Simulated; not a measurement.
# Site preference of a vacancy of F in random fluorite-type alloy of CaF2 and CdF2 (96 atoms): runs compared

At which site of random fluorite-type alloy of CaF2 and CdF2 (96 atoms) does a vacancy of F cost least, and what about the site decides it?

Computed with an electronic-structure code: Kohn-Sham DFT, RPBE, PAW (set soft_2), plane waves.

### 1. The cell as built

The cell holds 96 atoms: 12 Ca, 64 F and 20 Cd. Cell: a = 10.835 Å, b = 10.835 Å, c = 10.835 Å, α = 90.0°, β = 90.0°, γ = 90.0°. It derives from CaF2 (fluorite-type) and CdF2, repeated 2×2×2. Fluorite-type CaF2, 2 x 2 x 2 conventional cells, 20 of 32 Ca sites given to Cd at random (x = 0.625), lattice by Vegard's rule (a = 5.417 Å); every coordinate displaced by a Gaussian of 0.09 Å.

Limits known from the start: Only the Γ point is sampled, in a cell whose shortest periodic width is 11 Å.

### 2. The reference run

The reference is a single point at the end of the relaxation.

Every defect cell starts from the geometry of this run and is relaxed in the fixed cell.

Its input, with most atom lines left out:

```yaml
crystal:
  lattice:
    - [10.8348, 0.0, 0.0]
    - [0.0, 10.8348, 0.0]
    - [0.0, 0.0, 10.8348]
  atoms:
    - { symbol: Ca, position: [7.0e-05, 0.99789, 0.99968] }
    - { symbol: F, position: [0.12442, 0.12387, 0.12506] }
    - { symbol: F, position: [0.37488, 0.37433, 0.37494] }
    - { symbol: Cd, position: [0.99926, 0.24909, 0.24948] }
    - { symbol: F, position: [0.12439, 0.37414, 0.37444] }
    - { symbol: F, position: [0.3746, 0.12336, 0.1247] }
    - { symbol: Ca, position: [0.24966, 0.99903, 0.24941] }
    [... atom lines 8 to 96 left out ...]
kpoints:
  mp_grid: { grid: [1, 1, 1] }
hamiltonian:
  xc: rpbe
scf:
  occupations: { method: fixed }
output:
  forces: true
  stress: true
  populations: true
  dos:
    method: { smearing: { sigma: 0.1 } }
    de: 0.1
    projected: { site_lists: { Ca: [Ca], Cd: [Cd], F: [F] } }
  eigenvalues: true
  write_density: true
  write_potential: true
  volumetric_format: npy
```

```
free energy per atom   : -2490.2685 eV/atom
r.m.s. force component : 0.01155 eV/Å
pressure               : 8.643 GPa
```

Filled and empty levels are parted by 4.17 eV at Γ alone; the mesh holds the band edges only if they fold onto it, so the gap at this level can be narrower or closed, while semilocal functionals tend to narrow gaps against experiment.

### 3. The runs

Each row is one run, on 4 threads of Arm Neoverse V1, shared host. The free energy is the program's total, comparable only between runs with the same functional, potentials and atoms.

| run | atoms | outcome | ionic steps, all passes | free energy (eV) | time | host memory (GiB) |
| --- | --- | --- | --- | --- | --- | --- |
| Single point at the start | 96 | converged | - | -239057.421 | 23 s | 2.0 |
| Relaxation | 96 | converged | 4 | -239065.772 | 69 s | 2.0 |
| Single point at the relaxed geometry | 96 | converged | - | -239065.772 | 39 s | 2.1 |
| Vacancy of F, site F39 | 95 | converged | 5 | -238253.954 | 5.7 min | 3.6 |
| Vacancy of F, site F65 | 95 | converged | 5 | -238253.840 | 5.6 min | 3.6 |
| Vacancy of F, site F59 | 95 | converged | 5 | -238254.085 | 5.5 min | 3.6 |

In some runs the program notes that starting moments were not kept.

The surroundings of site F59, the cheapest one, after relaxation: 10 atoms, nearest first, with positions taken from that point. Atoms keep their numbers of the cell before the removal, where the removed atom was number 59.

| atom | x | y | z | distance (Å) | bonds |
| --- | --- | --- | --- | --- | --- |
| Cd79 | -1.41 | 1.42 | 1.41 | 2.44 | 7 |
| Cd58 | -1.41 | -1.42 | -1.42 | 2.45 | 7 |
| Cd4 | 1.42 | -1.41 | 1.42 | 2.45 | 7 |
| Cd25 | 1.42 | 1.42 | -1.42 | 2.47 | 7 |
| F54 | 0.02 | -2.51 | -0.01 | 2.51 | 4 |
| F51 | -0.01 | -0.01 | 2.52 | 2.52 | 4 |
| F57 | -2.52 | -0.01 | 0.01 | 2.52 | 4 |
| F9 | 2.52 | -0.01 | -0.02 | 2.52 | 4 |
| F63 | -0.01 | 0.02 | -2.53 | 2.53 | 4 |
| F78 | 0.02 | 2.53 | 0.01 | 2.53 | 4 |

The column of bonds counts only the pairs F-Cd within 2.67 Å, F-Ca within 2.83 Å; other neighbours, such as metal atoms beside each other in a compound, aren't counted, and periodic images can show an atom twice.

### 4. The sites compared

All these cells hold the same atoms, so their energies can be compared with no chemical potential.

| site | neighbours | mean distance (Å) | atoms within 6 Å | energy over the best site (eV) | before relaxation (eV) | gain on relaxing (eV) |
| --- | --- | --- | --- | --- | --- | --- |
| F59 | Cd4 | 2.34 | 60 | 0.00 | 0.00 | 0.27 |
| F39 | CaCd3 | 2.35 | 60 | 0.13 | 0.28 | 0.42 |
| F65 | Ca2Cd2 | 2.35 | 60 | 0.24 | 0.62 | 0.64 |

Neighbours are those of the relaxed host within 2.67 Å (F-Cd), 2.77 Å (F-Ca); other pairs aren't counted.

### 5. What came out

The cheapest site is F59 (4 neighbours, Cd4); the dearest, F65 (4 neighbours, Ca2Cd2), costs 0.24 eV more. Relaxation gains 0.27 to 0.64 eV and leaves the best site the same.

**Limits.** Defects are neutral and interact with their images. The reference ran with fixed occupations, but 3 of the 3 defect cells with fermi-dirac smearing of 0.025 eV, spin polarised. In the spin-polarised runs the search for a state of lower energy was switched off. Only 3 of the 64 F sites were tried; unless symmetry makes the others alike to these, a cheaper one may exist. The host structure and its lattice constant were typed by rule, without a check against the phase diagram. The pressure of 8.6 GPa says that the cell would expand at this level of theory.

The DFT runs together took 19 min of wall time.

[Logs are printed without paths, hosts, clocks, repeated set-up lines and the standing remarks that a program may print on its own settings, such as how far it seeks lower states.]

[Hosts, paths, dates, database ids (printed as entryN), source tags and the programs' standing remarks are cut or masked in the printed files.]
